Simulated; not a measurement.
**NaCoCl3 (cubic perovskite) (Pm-3m): Hubbard U and Hund's J by constrained RPA**

How strongly is the local Coulomb interaction screened in NaCoCl3 (cubic perovskite) (Pm-3m)?

Main program and level: unnamed code; non-magnetic PBE, then constrained RPA, plane waves, PAW.

The structure was built from a prototype and need not be the compound's stable phase.

**1. Set-up**

It takes space group Pm-3m (No. 221, cubic). The conventional cell has a = 4.673 Å, b = 4.673 Å, c = 4.673 Å, α = 90.00°, β = 90.00°, γ = 90.00°. Nearest to Na lie 12 Cl at 3.30 Å. Nearest to Co lie 6 Cl at 2.34 Å. Cl has 2 Co at 2.34 Å and 4 Na at 3.30 Å nearest. Farther neighbours and most contacts between anions are not listed.

The structure was relaxed with PBE. The structure type comes from a generator and need not be one that this composition takes. The structure was generated from a model, not taken from a measurement. The runs that relaxed it are not among those shown. The program's search for lower electronic states was switched off, so nothing shows that the state found is the lowest. The default PAW set here is soft_2. Its files were made with PBE.

**2. PBE bands and orbital weights**

This step: DFT, PBE, plane waves, PAW.

input.yaml reads:

```yaml
crystal:
  lattice:
    - [0.0, -4.67260051, 0.0]
    - [0.0, 0.0, 4.67260051]
    - [-4.67260051, 0.0, 0.0]
  atoms:
    - { symbol: Na, position: [0.0, 0.0, 0.0] }
    - { symbol: Co, position: [0.5, 0.5, 0.5] }
    - { symbol: Cl, position: [0.5, 0.5, 0.0] }
    - { symbol: Cl, position: [0.5, 0.0, 0.5] }
    - { symbol: Cl, position: [0.0, 0.5, 0.5] }
kpoints:
  mp_grid: { grid: [6, 6, 6] }
  band_path:
    path:
      - [[0.0, 0.0, 0.0], [0.0, 0.5, 0.0], [0.5, 0.5, 0.0], [0.0, 0.0, 0.0], [0.5, 0.5, 0.5], [0.0, 0.5, 0.0]]
      - [[0.5, 0.5, 0.5], [0.5, 0.5, 0.0]]
    npoints: 10
hamiltonian:
  xc: pbe
scf:
  occupations: { method: gaussian, width: 0.08 }
  n_extra_bands: 19
  max_iter: 150
  lower_state_search: "off"
output:
  eigenvalues: true
  forces: true
  stress: true
  fatbands: true
  write_density: true
  write_potential: true
  elf: true
  volumetric_format: npy
```

On the command line:

```sh
$ dft run input.yaml --threads 4 --pin off --max-ram 9216MiB --backend cpu --events-out ev --progress --plain --runs-dir out
```

Numbers of over 12 decimals in the logs are rounded to 6 here.

Output:

```text
scf.n_extra_bands = 19 over 24 filled bands (N_el = 47.0): the run solves 43 bands
Engine: dft, aarch64-unknown-linux-gnu
Pseudopotentials: kind: paw
Pseudopotential: Na, paw, valence charge 9, recommended cutoff 420 eV (normal), Na.paw
Pseudopotential: Co, paw, valence charge 17, recommended cutoff 420 eV (normal), Co.paw
Pseudopotential: Cl, paw, valence charge 7, recommended cutoff 420 eV (normal), Cl.paw
Functional definition: PBE
  parameter kappa = 0.804
  parameter beta = 0.066725
  exchange = pbe_x(kappa = kappa, mu = beta*pi^2/3)
  correlation = pbe_c(beta = beta)
Crystal: 5 atoms, lattice volume = 102.018 Å³
Basis set: ecut = 420 eV, 1935 PW (Γ), exchange–correlation on 64×64×64 points (8 copies of the dense FFT grid, shifted against one another)
Bands: 43, of which v1, the nominal top of the filled ones, is band 24 counted from 1 (23 counted from 0)
Symmetry: 48 space group operations
Space group: Pm-3m (ITA 221), of the structure as read, at distance tolerance 4.7e-5 Å
k-points: 20 of 216
Non-local potential: Na, projectors of the file, l = 0: 3, l = 1: 2, l = 2: 1
Non-local potential: Co, projectors of the file, l = 0: 3, l = 1: 2, l = 2: 3, l = 3: 1
Non-local potential: Cl, projectors of the file, l = 0: 2, l = 1: 2, l = 2: 2
PAW form: soft (Blöchl's): semilocal exchange-correlation on the pseudo side does not see the compensation charge
PAW one-centre angular grid: Na, 110 points (default); XC on 64 Gauss nodes
PAW one-centre angular grid: Co, 590 points (default); XC on 64 Gauss nodes
PAW one-centre angular grid: Cl, 110 points (default); XC on 64 Gauss nodes
Initial density: superposition of atomic densities (neutral atoms: chi_scale 0, normalization atom), corrected by the library's trained network
Initial wavefunctions: pseudopotential atomic-orbital guess
Functional: x = pbe(κ = 0.804, μ = 0.219515), c = pbe(β = 0.066725)
SCF iter   1: F=—  HF=-9855.248912 eV  |F-HF|=—  |Δ(HF+E_count)|=         —  Δρ=9.54e-3  dr2=1.83e-2  ethr=1.77e-3  ⟨swp⟩=5.3  Hψ=3636  notcnv=0  defer=193
preconditioner: auto → LDOS  [insulator: Δε(μ)=0.134 eV  Ē_g=14.766 eV  σ=0.080 eV  W_gap=0.63  n_scr=26 (ndim 8)  ℏωp=20.5 eV  f_vac=0.095  D(μ)=2.56/eV (n_scr^D=18)  ε∞_Penn≈2.9  β→1.0]
SCF iter   2: F=—  HF=-9855.247288 eV  |F-HF|=—  |Δ(HF+E_count)|=   1.62e-3  Δρ=3.06e-3  dr2=5.04e-3  ethr=3.90e-5  ⟨swp⟩=2.5  Hψ=1350  notcnv=0  defer=221
SCF iter   3: F=—  HF=-9855.246604 eV  |F-HF|=—  |Δ(HF+E_count)|=   6.84e-4  Δρ=1.19e-3  dr2=6.51e-4  ethr=1.07e-5  ⟨swp⟩=2.0  Hψ=1119  notcnv=0  defer=221
SCF iter   4: F=—  HF=-9855.246338 eV  |F-HF|=—  |Δ(HF+E_count)|=   2.66e-4  Δρ=4.46e-4  dr2=1.82e-4  ethr=1.38e-6  ⟨swp⟩=2.0  Hψ=1089  notcnv=0  defer=221
SCF iter   5: F=—  HF=-9855.246330 eV  |F-HF|=—  |Δ(HF+E_count)|=   7.48e-6  Δρ=3.84e-4  dr2=9.24e-5  ethr=3.88e-7  ⟨swp⟩=1.0  Hψ=612  notcnv=0  defer=221
SCF iter   6: F=—  HF=-9855.246036 eV  |F-HF|=—  |Δ(HF+E_count)|=   2.95e-4  Δρ=5.72e-5  dr2=1.53e-6  ethr=1.96e-7  ⟨swp⟩=2.0  Hψ=685  notcnv=0  defer=221
SCF iter   7: F=-9855.246036 eV  HF=-9855.246036 eV  |F-HF|=1.80e-7  |Δ(HF+E_count)|=   2.54e-7  Δρ=1.16e-5  dr2=2.55e-8  ethr=2.13e-10  ⟨swp⟩=14.7  Hψ=6803  notcnv=0
SCF 1 converged in 7 iterations: F = -9855.246036 eV  dr2 = 2.55e-8
  greatest PAW one-centre occupation: 1.001 electrons in one spin orbital (limit 2), on the Co atom at site 1 (counted from 0), in its partial waves of l = 1
NSCF: frozen V_eff on 62 k-points
SCF converged after 7 iterations
Free energy (F): -9855.246036 eV
Harris-Foulkes:  -9855.246036 eV  (|F-HF|=1.80e-7)
Internal energy: -9855.237055 eV  (E = F + TS)
E sigma→0 (E₀):  -9855.241546 eV
Entropy (-TS):   -0.008981 eV (-1.796 meV/atom)
Fermi energy:    5.353593 eV
--- Per-component energies (eV) ---
  E_band       = -689.971752
  E_kinetic    = 1054.640918
  E_local      = -6634.879228  (includes V_loc(G=0)·N_el)
  E_nonlocal   = 665.040956
  E_hartree    = 2684.921415
  E_xc         = -517.245113
  E_vxc        = -618.628989  (∫ρ·V_xc dr)
  E_paw        = -3760.621395  (= ΣΔE_a)
  E_vpaw       = -525.993359  (= ΣTr[D̂ρ^β])
  E_aug_tail   = 0.000303  (compensation charges beyond the density's cutoff)
  E_ewald      = -3347.094911
  E_smearing   = -0.008981  (= −TS)
  E_closure    = -0.000000  (closes the sum)
  Σ components = -9855.246036   (vs F -9855.246036, Δ=0.00e0)
--- Forces (eV/Å), atoms counted from 1 ---
  atom   1  Na     0.00000000    -0.00000000    -0.00000000
  atom   2  Co    -0.00000000     0.00000000     0.00000000
  atom   3  Cl    -0.00000000    -0.00000000    -0.00000000
  atom   4  Cl    -0.00000000     0.00000000    -0.00000000
  atom   5  Cl    -0.00000000     0.00000000     0.00000000
  max |Σ_I F_I| component: 2.46e-28 eV/Å
--- Stress (GPa, compression-positive) ---
        0.075099       0.000000       0.000000
        0.000000       0.075099       0.000000
        0.000000       0.000000       0.075099
  P = ⅓ Tr σ = 0.0751 GPa (0.751 kbar)
--- Band table (eV; the first three rows and the last of 20) ---
  k-point 0: bands = [... 20 lower, 4.3509, 4.3509, 4.3509, 4.7559, 4.7559, 8.1323, 8.9877, 12.0946, ... 15 higher]
  k-point 1: bands = [... 20 lower, 4.3542, 4.6345, 4.6345, 4.7568, 5.1340, 8.4906, 9.5413, 12.0712, ... 15 higher]
  k-point 2: bands = [... 20 lower, 4.3606, 4.7584, 5.0150, 5.0150, 5.5189, 9.4602, 10.9254, 11.6924, ... 15 higher]
  k-point 19: bands = [... 20 lower, 5.2579, 5.2579, 5.2579, 7.4263, 7.4263, 8.9263, 11.7725, 11.7725, ... 15 higher]
```

Elapsed: 3.8 s, on 4 threads of Arm Neoverse V2, shared host; peak memory 0.46 GiB; 14 s of CPU time.

Numbers from this step:

```yaml
pressure: 0.07510 GPa
```

Electronic bands along the path, in eV, zero at the Fermi level:

```
    point  band 21  band 22  band 23  band 24  band 25  band 26  band 27  band 28
        Γ    -1.00    -1.00    -1.00    -0.60    -0.60     2.78     3.63     6.74
  halfway    -1.00    -0.60    -0.51    -0.51     0.01     3.56     4.81     6.61
        X    -0.99    -0.59    -0.19    -0.19     0.28     5.24     5.43     6.72
  halfway    -0.51    -0.33    -0.19    -0.19     1.16     5.44     6.22     7.09
        M    -0.28    -0.19    -0.19    -0.12     2.06     5.58     6.88     7.39
  halfway    -0.51    -0.50    -0.43    -0.34     0.68     4.23     5.50     7.14
        Γ    -1.00    -1.00    -1.00    -0.60    -0.60     2.78     3.63     6.74
  halfway    -0.46    -0.38    -0.38     0.65     0.65     4.64     5.74     6.37
        R    -0.10    -0.10    -0.10     2.07     2.07     3.57     6.42     6.42
  halfway    -0.40    -0.20    -0.17     0.61     1.33     4.78     6.80     6.95
        X    -0.99    -0.59    -0.19    -0.19     0.28     5.24     5.43     6.72
jump to R    -0.10    -0.10    -0.10     2.07     2.07     3.57     6.42     6.42
  halfway    -0.17    -0.17    -0.11     0.85     2.07     4.26     7.00     7.00
        M    -0.28    -0.19    -0.19    -0.12     2.06     5.58     6.88     7.39
```

Of the projections kept (Co 3d, Cl 3p), the largest for each band there; the rest of the weight can lie on other orbitals:

```
point     band 21     band 22     band 23     band 24     band 25     band 26     band 27     band 28
    Γ  Co 3d 0.97  Co 3d 0.97  Co 3d 0.97  Co 3d 0.95  Co 3d 0.95           -           -           -
    X  Co 3d 0.98  Co 3d 0.95  Co 3d 0.82  Co 3d 0.82  Co 3d 0.72  Cl 3p 0.13  Co 3d 0.01  Cl 3p 0.20
    M  Co 3d 0.86  Co 3d 0.82  Co 3d 0.82  Co 3d 0.89  Co 3d 0.60  Cl 3p 0.09           -  Cl 3p 0.01
    Γ  Co 3d 0.97  Co 3d 0.97  Co 3d 0.97  Co 3d 0.95  Co 3d 0.95           -           -           -
    R  Co 3d 0.88  Co 3d 0.88  Co 3d 0.88  Co 3d 0.60  Co 3d 0.60           -           -           -
    X  Co 3d 0.98  Co 3d 0.95  Co 3d 0.82  Co 3d 0.82  Co 3d 0.72  Cl 3p 0.13  Co 3d 0.01  Cl 3p 0.20
```

Electrostatic potential energy in the ac plane at fractional y = 0.500, with atoms of Co and Cl within 0.2 Å of it. With pseudopotentials it is smooth inside the atoms' cores, unlike the true potential.

Ten even steps from '0' (-51 eV) to '9' (10 eV), each cell a mean:
```
99998410269999
99999743589999
99999988899999
89999887899998
35898632479974
02587300158841
01587200048730
13798510268852
67999865789987
99999988899999
99999866799999
99998521379999
99998300159999
```
Columns run along a (4.7 Å; values clipped at the 3rd and 97th percentile), rows up along c (4.7 Å). Atoms in or near the plane, at fractional coordinates: Co at (0.50, 0.50), Cl at (0.50, 0.00), Cl at (0.00, 0.50).

ELF in the ac plane at fractional y = 0.500, with atoms of Co and Cl within 0.2 Å of it. It is the smooth field of the valence electrons, not physical close to the nuclei.

Ten even steps from '_' (0.01) to '@' (0.97), each cell a mean:
```
____..**%%%%**++##%%%%==____
..____::**%%%%%%%%##++..____
**==..__::++****++==..__::++
%%##++................::**%%
%%%%##--....::--::....++%%%%
++##%%++..--##@@**..::##%%**
--**%%++..--@@@@##..::####++
##%%%%==..::++**==..::**%%%%
@@%%**::..............==##%%
##**--__..----==--::....==##
--..__..==##%%%%##**--____::
______==%%%%##**%%%%##::____
____::##%%%%++--##@@%%++..__
```
Columns run along a (4.7 Å), rows up along c (4.7 Å). Atoms in or near the plane, at fractional coordinates: Co at (0.50, 0.50), Cl at (0.50, 0.00), Cl at (0.00, 0.50).

**3. Constrained RPA: Co d, bands v4 to c1, 4×4×4 mesh, medium accuracy**

Constrained RPA screens the interaction with every transition except those inside the target bands, which a later many-body model would treat itself.

This step: constrained RPA on PBE, plane waves, PAW.

input.yaml, the sections that differ from step 2:

```yaml
kpoints:
  mp_grid: { grid: [6, 6, 6] }
output:
  crpa:
    kmesh: [4, 4, 4]
    target_bands: [v4, c1]
    projections: [{ species: Co, l: d, shell: 3 }]
  local_orbitals:
    kmesh: [8, 8, 8]
    orbitals: [{ species: Co, l: d, shell: 3 }]
    window: { bands: [v4, c1] }
    seedname: lo
# crystal, hamiltonian, scf: as in step 2
```

Output:

```text
[...]
Crystal: 5 atoms, lattice volume = 102.018 Å³
Basis set: ecut = 420 eV, 1935 PW (Γ)
Bands: 43, of which v1, the nominal top of the filled ones, is band 24 counted from 1 (23 counted from 0)
Symmetry: 48 space group operations
[...]
k-points: 20 of 216
[...]
SCF iter   1: F=—  HF=-9855.248839 eV  |F-HF|=—  |Δ(HF+E_count)|=         —  Δρ=9.54e-3  dr2=1.83e-2  ethr=1.77e-3  ⟨swp⟩=5.3  Hψ=3636  notcnv=0  defer=193
[...]
SCF iter   7: F=-9855.246253 eV  HF=-9855.246253 eV  |F-HF|=1.42e-7  |Δ(HF+E_count)|=   2.32e-7  Δρ=9.79e-6  dr2=1.51e-8  ethr=2.13e-10  ⟨swp⟩=9.3  Hψ=4532  notcnv=0
SCF 1 converged in 7 iterations: F = -9855.246253 eV  dr2 = 1.51e-8
[...]
NSCF: frozen V_eff on 38 k-points
[...]
cRPA screening: q 1/64
cRPA screening: q 2/64
cRPA screening: q 8/64 (q-point 3)
cRPA screening: q 11/64 (q-point 6)
cRPA screening: q 23/64 (q-point 7)
cRPA screening: q 35/64 (q-point 11)
cRPA screening: q 38/64 (q-point 22)
cRPA screening: q 46/64 (q-point 23)
cRPA screening: q 58/64 (q-point 27)
cRPA screening: q 64/64 (q-point 43)
SCF converged after 7 iterations
Free energy (F): -9855.246253 eV
[...]
Internal energy: -9855.237277 eV  (E = F + TS)
E sigma→0 (E₀):  -9855.241765 eV
Entropy (-TS):   -0.008976 eV (-1.795 meV/atom)
Fermi energy:    5.353525 eV
[...]
--- Band table (eV; the first three rows and the last of 20) ---
  k-point 0: bands = [... 20 lower, 4.3508, 4.3508, 4.3508, 4.7559, 4.7559, 8.1321, 8.9880, 12.0946, ... 15 higher]
  k-point 1: bands = [... 20 lower, 4.3540, 4.6343, 4.6343, 4.7568, 5.1340, 8.4904, 9.5416, 12.0711, ... 15 higher]
  k-point 2: bands = [... 20 lower, 4.3605, 4.7584, 5.0149, 5.0149, 5.5189, 9.4599, 10.9256, 11.6922, ... 15 higher]
  k-point 19: bands = [... 20 lower, 5.2578, 5.2578, 5.2578, 7.4260, 7.4260, 8.9258, 11.7726, 11.7726, ... 15 higher]
--- cRPA (band scheme, projected local orbitals): target bands 21..25 (1-based), 5 Wannier function(s), 4×4×4 mesh, 50 bands' worth read of 55 solved, ecut_chi 136.0 eV, v(q+G=0) probe_charge, pair densities all_electron ---
  bands read: the sum over 50 bands ends inside a degenerate multiplet in 5 slots, whose members it reads at an even weight; the widest, k=0: bands 50 to 52 (counted from 1) at 1/3 each
  χ-basis size per q: N_G = 358..384
  window electrons = 7.0000, filled by tetrahedron_uncorrected; constrained ε̄⁻¹(q = 0, 0) head = 0.303248; min gauge Gram eig = 0.5957
  Kanamori averages over each shell's own Wannier functions (sites counted from 0, functions from 1):
    Site 1, 3D, 5 of 5 d orbitals (Wannier functions 1, 2, 3, 4, 5; wannier90's mr 1, 2, 3, 4, 5):
      screened: U = 4.5786 eV, U' = 3.5580 eV, J = 0.5053 eV
      screened d-shell averages: U_bar = F0 = 3.7621 eV, J_bar = 0.7094 eV
      screened, to within: U = 4.6e-3 eV, U' = 4.6e-3 eV, J = 6.7e-4 eV
      screened d-shell averages, to within: U_bar = 3.5e-3 eV, J_bar = 9.4e-4 eV
      bare: V = 19.3372 eV, V' = 18.0093 eV, J = 0.6330 eV
      bare d-shell averages: V_bar = F0 = 18.2749 eV, J_bar = 0.8985 eV
  Hermiticity witness max|P − P†| over intra, direct and exchange elements: 1.24e-14 eV (screened), 3.43e-19 eV (bare)
  Reality witness max|Im| over intra, direct and exchange elements: 6.01e-18 eV (screened), 3.17e-17 eV (bare)
```

The job ended after 2 min (4 threads; peak memory 0.71 GiB).

This step gave:

| Item | Value |
| --- | --- |
| U | 4.579 eV |
| U prime (inter-orbital) | 3.558 eV |
| J | 0.5053 eV |
| bare V | 19.34 eV |
| bare J | 0.6330 eV |
| stated bound on U | 0.004517 eV |
| U over bare V | 0.2368 |
| electrons in the window | 7.000 |
| head of the constrained inverse dielectric matrix | 0.3032 |
| least eigenvalue of the projection's overlap | 0.5957 |
| target functions | 5 |
| bands in the sums | 50 |
| r.m.s. miss of the model bands | 8.06e-4 eV |
| width of the target bands | 3.075 eV |
| weight of the projected orbitals in the window | 0.8249 |

On the Co d shell, screening brings the on-site interaction from 19.3 eV down to U = 4.58 eV.

Kanamori averages over each shell's functions. Crpa shells, by row:

```
site  element  shell  orbitals  U (eV)  U' (eV)  J (eV)  bare V (eV)  bare V' (eV)  bare J (eV)  bound on U (eV)
   2       Co     3D         5   4.579    3.558  0.5053        19.34         18.01        0.633         0.004517
```

Density-density elements U_iijj, eV. U matrix, by row:

```
   orbital  Co2 dz2  Co2 dxz  Co2 dyz  Co2 dx2-y2  Co2 dxy
   Co2 dz2    4.206    3.698    3.698       3.114    3.311
   Co2 dxz    3.698    4.827    3.684        3.44    3.684
   Co2 dyz    3.698    3.684    4.827        3.44    3.684
Co2 dx2-y2    3.114     3.44     3.44       4.206    3.826
   Co2 dxy    3.311    3.684    3.684       3.826    4.827
```

Exchange elements U_ijji, eV. J matrix, by row:

```
   orbital  Co2 dz2  Co2 dxz  Co2 dyz  Co2 dx2-y2  Co2 dxy
   Co2 dz2        -    0.399    0.399       0.546    0.593
   Co2 dxz    0.399        -    0.576       0.528    0.576
   Co2 dyz    0.399    0.576        -       0.528    0.576
Co2 dx2-y2    0.546    0.528    0.528           -    0.334
   Co2 dxy    0.593    0.576    0.576       0.334        -
```

Projected local orbitals of the target window. Electronic bands along the path, in eV, zero at the Fermi level; # counts the bands kept:

```
    point     #1     #2     #3     #4     #5
        Γ  -1.00  -1.00  -1.00  -0.60  -0.60
  halfway  -1.00  -0.60  -0.51  -0.51   0.01
        X  -0.99  -0.59  -0.19  -0.19   0.28
  halfway  -0.51  -0.33  -0.19  -0.19   1.16
        M  -0.28  -0.19  -0.19  -0.12   2.06
  halfway  -0.51  -0.50  -0.43  -0.34   0.68
        Γ  -1.00  -1.00  -1.00  -0.60  -0.60
  halfway  -0.46  -0.38  -0.38   0.65   0.65
        R  -0.10  -0.10  -0.10   2.07   2.07
  halfway  -0.40  -0.20  -0.17   0.61   1.33
        X  -0.99  -0.59  -0.19  -0.19   0.28
jump to R  -0.10  -0.10  -0.10   2.07   2.07
  halfway  -0.17  -0.17  -0.11   0.85   2.07
        M  -0.28  -0.19  -0.19  -0.12   2.06
```

The same for Kohn-Sham, solved directly:

```
point     #1     #2     #3     #4     #5
    Γ  -1.00  -1.00  -1.00  -0.60  -0.60
    X  -0.99  -0.59  -0.19  -0.19   0.28
    M  -0.28  -0.19  -0.19  -0.12   2.06
    Γ  -1.00  -1.00  -1.00  -0.60  -0.60
    R  -0.10  -0.10  -0.10   2.07   2.07
    X  -0.99  -0.59  -0.19  -0.19   0.28
    R  -0.10  -0.10  -0.10   2.07   2.07
    M  -0.28  -0.19  -0.19  -0.12   2.06
```

The first set of electronic bands as a text plot (rows in eV):

```
    2.0 |              **                    ****         *******
    1.9 |             *                          *
    1.8 |            *   *                  *    **
    1.6 |                                          *
    1.5 |           *                                      *
    1.4 |                 *                *      * *
    1.2 |                                                   *
    1.1 |                  **                        *
    1.0 |                                **        *
    0.9 |          *                                         *
    0.7 |                    *                        *
    0.6 |         *                     *           *  *
    0.5 |
    0.3 |       **            *        *                **
    0.2 |     **                                     *        *
    0.1 |    *
    0.0 |   *                  *     **       ***     *   ***  *
   -0.2 |      ************                ***  ********** ******
   -0.3 |  *  *     **********  *   *    ***       *   *
   -0.4 | *  *    ***      *****        *           *
   -0.6 |*********           ** ****   *             *  **
   -0.7 |          *          **     **               *
   -0.8 |  *      *            **   *                  *
   -0.9 |*********              ****                    **
         Γ      X      M          Γ            R        X|R     M
```

Onsite levels, by row:

```
   orbital  level less Fermi level (eV)
   Co2 dz2                       0.5382
   Co2 dxz                      -0.3642
   Co2 dyz                      -0.3642
Co2 dx2-y2                       0.5382
   Co2 dxy                      -0.3642
```

Largest distinct elements between sites. Hoppings, by row:

```
      from          to     cell  distance (Å)   t (eV)
   Co2 dz2     Co2 dz2    0 1 0         4.673  -0.4229
Co2 dx2-y2  Co2 dx2-y2    1 0 0         4.673  -0.3188
   Co2 dz2  Co2 dx2-y2   -1 0 0         4.673  -0.1802
   Co2 dz2     Co2 dz2    0 0 1         4.673  -0.1107
   Co2 dxy     Co2 dxy   0 0 -1         4.673  -0.0957
Co2 dx2-y2  Co2 dx2-y2   1 0 -1         6.608   0.0704
   Co2 dz2     Co2 dz2   0 -1 1         6.608   0.0466
   Co2 dyz     Co2 dyz  -1 -1 0         6.608  -0.0445
Co2 dx2-y2     Co2 dz2   -1 1 0         6.608   0.0411
   Co2 dz2     Co2 dz2   0 -2 0         9.345  -0.0309
   Co2 dz2     Co2 dz2   1 0 -1         6.608  -0.0245
Co2 dx2-y2  Co2 dx2-y2    0 0 2         9.345  -0.0231
```

[end of part 1 of 2]

[Paths, hosts, dates, memory and timing lines, banners, echoed tables and standing remarks are left out of the program output.]

[Logs are printed without paths, hosts, clocks, repeated set-up lines and the standing remarks that a program may print on its own settings, such as how far it seeks lower states.]

[Runs of the session that timed out or met a known fault of the program may be left out.]

[Hosts, paths, dates, database ids (printed as entryN), source tags and the programs' standing remarks are cut or masked in the printed files.]
